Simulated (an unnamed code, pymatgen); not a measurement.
# TiNbBAs: diffraction from a script

Wanted: positions, intensities and indices of the lines of TiNbBAs. A made-up structure: cell and coordinates come from a r2SCAN relaxation of a made-up starting structure.

Library: pymatgen 2026.9.24; kinematic powder neutron diffraction, constant wavelength, bound coherent scattering lengths of natural elements, Lorentz factor 1/(sin² θ cos θ), nuclear scattering alone.

## Run 1: neutrons of λ = 2.52 Å (absorption by B left out)

run.py:

```python
from pymatgen.analysis.diffraction.neutron import NDCalculator
from pymatgen.core import Lattice, Structure

s = Structure.from_spacegroup(
    "R3m", Lattice.hexagonal(3.36198, 17.92431),
    ["Nb", "As", "Ti", "B"],
    [[0, 0, 0.26706],
     [1/3, 2/3, 0.16711],
     [2/3, 1/3, 0.06922],
     [0, 0, 0.00274]], tol=1e-3)
print(s.composition.formula, "|", len(s), "sites | density %.3f g/cm^3" % s.density)
calc = NDCalculator(wavelength=2.52)
pat = calc.get_pattern(s, two_theta_range=(5, 120))
print("two_theta,d_spacing,intensity,reflections")
for tt, d, i, hkls in zip(pat.x, pat.d_hkls, pat.y, pat.hkls):
    if i < 0.5:
        continue
    print(f"{tt:.3f},{d:.4f},{i:.2f}," + " ".join("(" + " ".join(map(str, h["hkl"])) + ")x%d" % h["multiplicity"] for h in hkls))
```

```console
$ python run.py
```

```text
Ti3 Nb3 B3 As3 | 12 sites | density 6.431 g/cm^3
two_theta,d_spacing,intensity,reflections
24.349,5.9748,67.72,(0 0 0 3)x2
49.893,2.9874,21.39,(0 0 0 6)x2
52.007,2.8739,60.52,(1 0 -1 1)x12
54.133,2.7691,36.78,(1 0 -1 2)x12
62.140,2.4415,100.00,(1 0 -1 4)x12
67.767,2.2601,36.65,(1 0 -1 5)x12
78.493,1.9916,7.12,(0 0 0 9)x2
81.884,1.9228,16.39,(1 0 -1 7)x12
90.405,1.7756,68.24,(1 0 -1 8)x12
97.104,1.6810,59.49,(2 -1 -1 0)x6
102.276,1.6182,46.44,(2 -1 -1 3)x12
111.275,1.5264,41.35,(1 0 -1 10)x12
115.033,1.4937,21.59,(0 0 0 12)x2
118.650,1.4650,54.86,(2 -1 -1 6)x12
```

Run time: 1.2 s on 4 threads of Arm Neoverse V2, on a shared host, peak memory 0.16 GiB.

14 lines are printed; the strongest is 104 at 62.14° (d = 2.442 Å).

**Reading.** The cell of run 1 is trigonal, R3m. All indices obey -h+k+l=3n, so the lattice is rhombohedrally centred (R). The space group sets no further condition on zones or rows. Absences alone leave R3, R-3, R32, R3m and R-3m; intensities must choose among them. pymatgen writes hexagonal indices with four numbers and prints one member of each family of equal d, which need not be the member that the centring allows; its multiplicities count absent members too.

[Logs are printed without paths, hosts, clocks, repeated set-up lines and the standing remarks that a program may print on its own settings, such as how far it seeks lower states.]

[A formula made up here can match a known compound.]
